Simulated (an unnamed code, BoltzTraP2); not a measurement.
# Carriers in LaAuSe2 (invented, alpha-NaFeO2 type)

Aim: where do the bands of LaAuSe2 (invented, alpha-NaFeO2 type) have their extrema, how heavy are electrons and holes, and what Seebeck coefficient follows?

Program: the unnamed code. Level of theory: DFT PBEsol, scalar-relativistic, plane waves, PAW. Results are calculated unless marked as measured.

This is a report of a sequence of runs, with most program output left out.

**1. The structure**

Symmetry: R-3m, No. 166, trigonal system. The conventional cell has a = 4.377 Å, b = 4.377 Å, c = 21.443 Å, α = 90.00°, β = 90.00°, γ = 120.00°. Nearest to Au lie 6 Se at 3.09 Å. Nearest to La lie 6 Se at 3.09 Å. Se has 3 La at 3.09 Å and 3 Au at 3.09 Å nearest. Farther neighbours and most contacts between anions are not listed.

**2. A first look on a coarse mesh**

A coarse mesh with broad smearing shows cheaply whether there is a gap and how far the cell is from rest. The later settings follow from it.

File input.yaml:

```yaml
crystal:
  lattice:
    - [2.188495, 1.263528, 7.147596]
    - [-2.188495, 1.263528, 7.147596]
    - [0.0, -2.527057, 7.147596]
  atoms:
    - { symbol: Au, position: [1.0, 0.0, 0.0] }
    - { symbol: La, position: [0.5, 0.5, 0.5] }
    - { symbol: Se, position: [0.25, 0.25, 0.25] }
    - { symbol: Se, position: [0.75, 0.75, 0.75] }
kpoints:
  mp_grid: { grid: [6, 6, 6] }
hamiltonian:
  xc: pbesol
scf:
  occupations: { method: gaussian, width: 0.1 }
output:
  forces: true
  stress: true
  eigenvalues: true
```

Run with:

```bash
dft run input.yaml --threads 2 --pin off --max-ram 5120MiB --backend cpu --events-out ev --progress --plain --runs-dir out
```

Wall time 3.8 s (2 threads of Arm Neoverse V2, shared host); peak memory 0.46 GiB.

Numbers from this step:

```yaml
free_energy: -30020.0397 eV
pressure: -7.268 GPa
energy_per_atom: -7505.0099 eV
volume_per_atom: 29.65 Å³
vbm_k: -0.5, -0.5, -0.5
cbm_k: 0, 0, 0
gap_on_the_ground_state_mesh: 0.4659 eV
direct_gap_on_the_ground_state_mesh: 1.292 eV
```

The cell starts stretched (-7.3 GPa), and the mesh shows a gap of 0.47 eV.

**3. Relaxing the structure**

Band edges move by tens of meV for each per cent of volume, so cell and ions are relaxed before anything is read from the bands.

input.yaml, the sections that differ from step 2:

```yaml
kpoints:
  mp_grid: { grid: [9, 9, 9] }
scf:
  occupations: { method: gaussian, width: 0.02 }
relax:
  adjacent_minimum: "off"
  f_tol: 0.005
  max_steps: 80
  cell: { stress_tol: 0.05 }
# crystal, hamiltonian, output: as in step 2
```

Run time: 85 s. Hardware: 2 threads; peak memory 0.61 GiB; 2.8 min of CPU time.

Step by step:

| step | energy less that of the first step (eV) | largest force component (eV/Å) | pressure (GPa) | volume (Å³) |
| --- | --- | --- | --- | --- |
| 1 | 0.0000 | 0.0343 | -7.27 | 118.59 |
| 2 | -0.4464 | 0.4122 | -3.79 | 108.17 |
| 3 | -0.7212 | 0.1669 | -1.29 | 101.29 |
| 4 | -0.8547 | 0.0285 | 0.05 | 97.97 |
| 5 | -0.9170 | 0.0314 | 0.12 | 96.37 |
| 6 | -0.9217 | 0.0076 | 0.05 | 95.90 |
| 7 | -0.9220 | 0.0003 | 0.00 | 95.83 |
| 8* | -0.9208 | 0.0001 | 0.00 | 95.83 |

Relaxation steps marked * repeat the geometry before them on a plane-wave basis chosen anew for their cell, so energy and pressure can jump there.

The run keeps the 12 symmetry operations that it works with, so distortions that break them were not tested.

| cell as run | before | after | change |
| --- | --- | --- | --- |
| a (Å) | 7.581 | 6.179 | -18.5 % |
| b (Å) | 7.581 | 6.179 | -18.5 % |
| c (Å) | 7.581 | 6.179 | -18.5 % |
| α (°) | 33.56 | 42.07 | +25.4 % |
| β (°) | 33.56 | 42.07 | +25.4 % |
| γ (°) | 33.56 | 42.07 | +25.4 % |
| volume (Å³/atom) | 29.65 | 23.96 | -19.2 % |

The atoms that moved most (Å, as changes of fractional coordinates times the final cell):

| atom | dx | dy | dz | length |
| --- | --- | --- | --- | --- |
| Se4 | 0.000 | 0.000 | -0.112 | 0.112 |
| Se3 | 0.000 | 0.000 | 0.112 | 0.112 |

Final coordinates:

```xyz
4
Lattice="2.2179 1.2805 5.6234 -2.2179 1.2805 5.6234 0.0000 -2.5611 5.6234" Properties=species:S:1:pos:R:3 pbc="T T T"
Au    2.2179    1.2805    5.6234
La    0.0000    0.0000    8.4351
Se    0.0000    0.0000    4.3294
Se    0.0000    0.0000   12.5408
```

This step gave:

```
free energy                         : -30020.9626 eV
pressure                            : -0.002679 GPa
energy per atom                     : -7505.2407 eV
volume per atom                     : 23.96 Å³
VBM k                               : 0.2222, 0.4444, -0.3333
gap on the ground-state mesh        : 0.6558 eV
direct gap on the ground-state mesh : 1.299 eV
```

The relaxation ends with a largest force component of 1.1e-4 eV/Å and a pressure of 0.00 GPa.

**4. Relaxing the structure**

This relaxation starts from the cell in which the run before ended, with a plane-wave basis chosen for that cell.

input.yaml, the sections that differ from step 3:

```yaml
crystal:
  lattice:
    - [2.2179433938, 1.2805300844, 5.6233733412]
    - [-2.2179433938, 1.2805300844, 5.6233733412]
    - [0.0, -2.5610605621, 5.6233732516]
  atoms:
    - { symbol: Au, position: [1.0, 0.0, 0.0] }
    - { symbol: La, position: [0.5, 0.5, 0.5] }
    - { symbol: Se, position: [0.2566290483, 0.2566290483, 0.2566290483] }
    - { symbol: Se, position: [0.7433709517, 0.7433709517, 0.7433709517] }
output:
  forces: true
  stress: true
  eigenvalues: true
  write_density: true
  write_potential: true
  elf: true
  volumetric_format: npy
# kpoints, hamiltonian, scf, relax: as in step 3
```

It took 18 s on 2 threads; peak memory 0.6 GiB; 35 s of CPU time.

Little changed from the start: no atom moved by 0.005 Å and no cell edge by 0.1 %.

**5. Tighter thresholds**

The runs that follow take small differences, which need a base closer to rest than an ordinary relaxation gives.

input.yaml, the sections that differ from step 4:

```yaml
scf:
  occupations: { method: fixed }
output:
  forces: true
  stress: true
  eigenvalues: true
relax:
  adjacent_minimum: "off"
  f_tol: 0.001
  max_steps: 60
  cell: { stress_tol: 0.01 }
# crystal, kpoints, hamiltonian: as in step 4
```

The job ended after 30 s (2 threads; peak memory 0.6 GiB; 60 s of CPU time).

The steps of the relaxation:

| step | energy less that of the first step (eV) | largest force component (eV/Å) | pressure (GPa) | volume (Å³) |
| --- | --- | --- | --- | --- |
| 1 | 0.0000 | 0.0001 | 0.00 | 95.83 |
| 2 | 0.0000 | 0.0002 | 0.00 | 95.81 |
| 3 | 0.0000 | 0.0010 | 0.00 | 95.79 |
| 4* | 0.0000 | 0.0010 | 0.00 | 95.79 |

Relaxation steps marked * repeat the geometry before them on a plane-wave basis chosen anew for their cell, so energy and pressure can jump there.

The run keeps the 12 symmetry operations that it works with, so distortions that break them were not tested.

| conventional cell, symmetrised | before | after | change |
| --- | --- | --- | --- |
| a (Å) | 4.436 | 4.438 | +0.0 % |
| b (Å) | 4.436 | 4.438 | +0.0 % |
| c (Å) | 16.870 | 16.850 | -0.1 % |
| volume (Å³/atom) | 23.96 | 23.95 | -0.0 % |

Numbers from this step:

```
pressure                            : -0.004968 GPa
volume per atom                     : 23.95 Å³
gap on the ground-state mesh        : 0.6521 eV
direct gap on the ground-state mesh : 1.293 eV
```

The cell shrank by 0.0 % in volume.

**6. Band mesh and path**

A mesh of 18×18×18 points at fixed density shows where the extrema lie and feeds the interpolation.

File input.yaml:

```yaml
crystal:
  lattice:
    - [2.2188752466, 1.28106809, 5.6167296463]
    - [-2.2188752466, 1.28106809, 5.6167296463]
    - [0.0, -2.5621365729, 5.6167295566]
  atoms:
    - { symbol: Au, position: [1.0, 0.0, 0.0] }
    - { symbol: La, position: [0.5, 0.5, 0.5] }
    - { symbol: Se, position: [0.2566485223, 0.2566485223, 0.2566485223] }
    - { symbol: Se, position: [0.7433514777, 0.7433514777, 0.7433514777] }
kpoints:
  mp_grid: { grid: [9, 9, 9] }
  band_path:
    path:
      - [[0.0, 0.0, 0.0], [0.5, 0.5, 0.5], [0.79865276, 0.20134724, 0.5]]
      - [[0.5, -0.20134724, 0.20134724], [0.5, 0.0, 0.0], [0.0, 0.0, 0.0], [0.35067362, -0.35067362, 0.0]]
      - [[0.64932638, 0.0, 0.35067362], [0.5, 0.0, 0.5], [0.0, 0.0, 0.0]]
    npoints: 8
hamiltonian:
  xc: pbesol
scf:
  occupations: { method: gaussian, width: 0.01 }
  n_extra_bands: 10
output:
  eigenvalues: true
  boltztrap: { nscf_kmesh: [18, 18, 18] }
checkpoint:
  read: start.run
  write: ck
  compress: false
  write_wavefunctions: false
  write_every: 100000
```

Elapsed: 37 s, on 2 threads; peak memory 1.2 GiB; 73 s of CPU time.

Electronic bands along the path, in eV, zero at the Fermi level of the run; v1 is the highest filled band, c1 the lowest empty one:

| point | v4 | v3 | v2 | v1 | c1 | c2 | c3 | c4 |
| --- | --- | --- | --- | --- | --- | --- | --- | --- |
| Γ | -1.92 | -1.72 | -1.72 | -0.97 | 0.33 | 1.73 | 2.10 | 2.10 |
| halfway | -2.84 | -1.97 | -0.83 | -0.83 | 1.29 | 1.51 | 1.78 | 1.78 |
| T | -3.25 | -2.89 | -0.37 | -0.37 | 1.15 | 1.46 | 1.46 | 1.79 |
| halfway | -2.27 | -2.03 | -1.63 | -0.73 | 1.16 | 1.70 | 1.88 | 1.94 |
| H2 | -2.94 | -2.64 | -0.91 | -0.36 | 1.51 | 1.52 | 2.00 | 2.02 |
| jump to H0 | -2.94 | -2.64 | -0.91 | -0.36 | 1.51 | 1.52 | 2.00 | 2.02 |
| halfway | -3.09 | -2.58 | -1.07 | -0.93 | 1.35 | 1.85 | 1.98 | 2.10 |
| L | -3.48 | -3.33 | -0.80 | -0.44 | 1.64 | 1.79 | 2.04 | 2.13 |
| halfway | -2.61 | -2.36 | -0.99 | -0.92 | 0.92 | 1.59 | 1.91 | 2.18 |
| Γ | -1.92 | -1.72 | -1.72 | -0.97 | 0.33 | 1.73 | 2.10 | 2.10 |
| halfway | -2.75 | -2.14 | -1.37 | -0.71 | 1.10 | 1.53 | 1.96 | 2.08 |
| S0 | -2.85 | -2.72 | -1.02 | -0.46 | 1.40 | 1.76 | 1.79 | 2.11 |
| jump to S2 | -2.85 | -2.72 | -1.02 | -0.46 | 1.40 | 1.76 | 1.79 | 2.11 |
| halfway | -2.94 | -2.39 | -0.83 | -0.55 | 1.45 | 1.69 | 1.79 | 2.04 |
| F | -3.06 | -1.70 | -1.25 | -0.89 | 1.33 | 1.66 | 1.85 | 1.97 |
| halfway | -2.79 | -2.53 | -0.49 | -0.37 | 1.01 | 1.79 | 1.92 | 2.10 |
| Γ | -1.92 | -1.72 | -1.72 | -0.97 | 0.33 | 1.73 | 2.10 | 2.10 |

The path shows an indirect gap of 0.60 eV (valence top between T and H2, conduction bottom at Γ). The least direct gap is 1.29 eV.

**7. Locating the extrema**

An extremum need not lie on a mesh point. Small steps around each candidate give slope and curvature, and a Newton step moves towards the true extremum.

input.yaml, the sections that differ from step 6:

```yaml
kpoints:
  mp_grid: { grid: [9, 9, 9] }
output:
  eigenvalues: true
  eigenstates:
    kpoints:
      - [0.222222222, 0.222222222, 0.444444444]
      - [0.238671584, 0.205772861, 0.444444444]
      - [0.231719265, 0.231719265, 0.425450357]
      - [0.263861164, 0.263861164, 0.486083385]
      - [0.2405691, 0.21730619, 0.431013596]
      - [0.227138254, 0.203875344, 0.457875293]
      - [0.263296855, 0.240033945, 0.473887622]
      - [0.204410499, 0.181147589, 0.415001267]
      [... 68 more points cut here ...]
# crystal, hamiltonian, scf, checkpoint: as in step 6
```

The job ended after 10 s (2 threads; peak memory 0.56 GiB).

**8. Locating the extrema**

input.yaml, the sections that differ from step 7:

```yaml
output:
  eigenvalues: true
  eigenstates:
    kpoints:
      - [0.226308756, 0.226308756, 0.44364204]
      - [0.231791876, 0.220825635, 0.44364204]
      - [0.229474436, 0.229474436, 0.437310678]
      - [0.240188403, 0.240188403, 0.457521687]
      - [0.232424382, 0.224670078, 0.439165091]
      - [0.227947433, 0.220193129, 0.44811899]
      - [0.2400003, 0.232245996, 0.453456433]
      - [0.220371515, 0.212617211, 0.433827648]
      [... 68 more points cut here ...]
# crystal, kpoints, hamiltonian, scf, checkpoint: as in step 7
```

Elapsed: 9.9 s, on 2 threads; peak memory 0.57 GiB; 19 s of CPU time.

**9. Effective masses**

The curvature is taken from levels at small steps around each extremum, in 13 directions and at two step lengths.

input.yaml, the sections that differ from step 8:

```yaml
output:
  eigenvalues: true
  eigenstates:
    kpoints:
      - [0.0, 0.0, 0.0]
      - [0.00282516, -0.00282516, 0.0]
      - [0.001631107, 0.001631107, -0.003262214]
      - [0.007151442, 0.007151442, 0.007151442]
      - [0.003151056, -0.000844323, -0.002306733]
      - [0.000844323, -0.003151056, 0.002306733]
      - [0.007054523, 0.003059144, 0.005056833]
      - [-0.003059144, -0.007054523, -0.005056833]
      [... 257 more points cut here ...]
# crystal, kpoints, hamiltonian, scf, checkpoint: as in step 8
```

Run time: 20 s. Hardware: 2 threads; peak memory 0.74 GiB; 39 s of CPU time.

This step gave:

| Item | Value |
| --- | --- |
| gap | 0.5958 eV |
| least direct gap at the extrema | 1.293 eV |

Principal masses from central differences at 0.008 and 0.03 1/Å; none where several bands meet, where no mass tensor could be fitted or where the gap at the point is too small for a parabola; further search points (duplicates, points on the flank of a listed extremum, points without a mass tensor) are left out. Band extrema:

| band | point | k1 | k2 | k3 | valleys in the zone | degeneracy | E - E_VBM (eV) | direct gap there (eV) | m1 (m_e) | m2 (m_e) | m3 (m_e) | DOS mass of one valley (m_e) | conductivity mass (m_e) | non-parabolicity (1/eV) |
| --- | --- | --- | --- | --- | --- | --- | --- | --- | --- | --- | --- | --- | --- | --- |
| conduction | Γ | 0 | 0 | 0 | 1 | 1 | 0.5958 | 1.293 | 0.161 | 0.17 | 0.17 | 0.167 | 0.167 | - |
| conduction | (0.23,0.23,0.44) | 0.2267 | 0.2267 | 0.4437 | 6 | 1 | 0.7489 | 1.889 | 0.185 | 0.255 | 0.401 | 0.267 | 0.254 | - |
| conduction | Γ-S_0 0.64 | 0 | 0.2261 | -0.2261 | 6 | 1 | 1.24 | 1.977 | 0.325 | 0.572 | 0.667 | 0.498 | 0.474 | - |
| valence | (-0.75,-0.5,-0.25) | 0.249 | 0.5 | -0.249 | 6 | 1 | 0 | 1.735 | 0.164 | 0.816 | 1.42 | 0.574 | 0.373 | - |

Cartesian directions of the cell. Directional masses, by row:

| band | point | branch from the edge | offset from the edge (eV) | m along 100 (m_e) | m along 010 (m_e) | m along 001 (m_e) | m along 110 (m_e) | m along 101 (m_e) | m along 011 (m_e) | m along 111 (m_e) |
| --- | --- | --- | --- | --- | --- | --- | --- | --- | --- | --- |
| conduction | Γ | 1 | 0 | 0.17 | 0.17 | 0.161 | 0.17 | 0.165 | 0.165 | 0.167 |
| conduction | (0.23,0.23,0.44) | 1 | 0 | 0.255 | 0.193 | 0.368 | 0.22 | 0.301 | 0.212 | 0.224 |
| conduction | Γ-S_0 0.64 | 1 | 0 | 0.367 | 0.482 | 0.656 | 0.337 | 0.514 | 0.589 | 0.436 |
| valence | (-0.75,-0.5,-0.25) | 1 | 0 | 0.277 | 0.494 | 0.416 | 0.692 | 1.19 | 0.289 | 0.88 |

The refined gap is 0.596 eV, 56 meV under the value on the ground-state mesh, which misses an extremum. Spin–orbit coupling is left out, and with these heavy atoms it can move the edges and change the masses.

[end of part 1 of 2]

[Launcher and loader lines and one remark on files are left out of these logs.]

[Logs are printed without paths, hosts, clocks, repeated set-up lines and the standing remarks that a program may print on its own settings, such as how far it seeks lower states.]

[Hosts, paths, dates, database ids (printed as entryN), source tags and the programs' standing remarks are cut or masked in the printed files.]
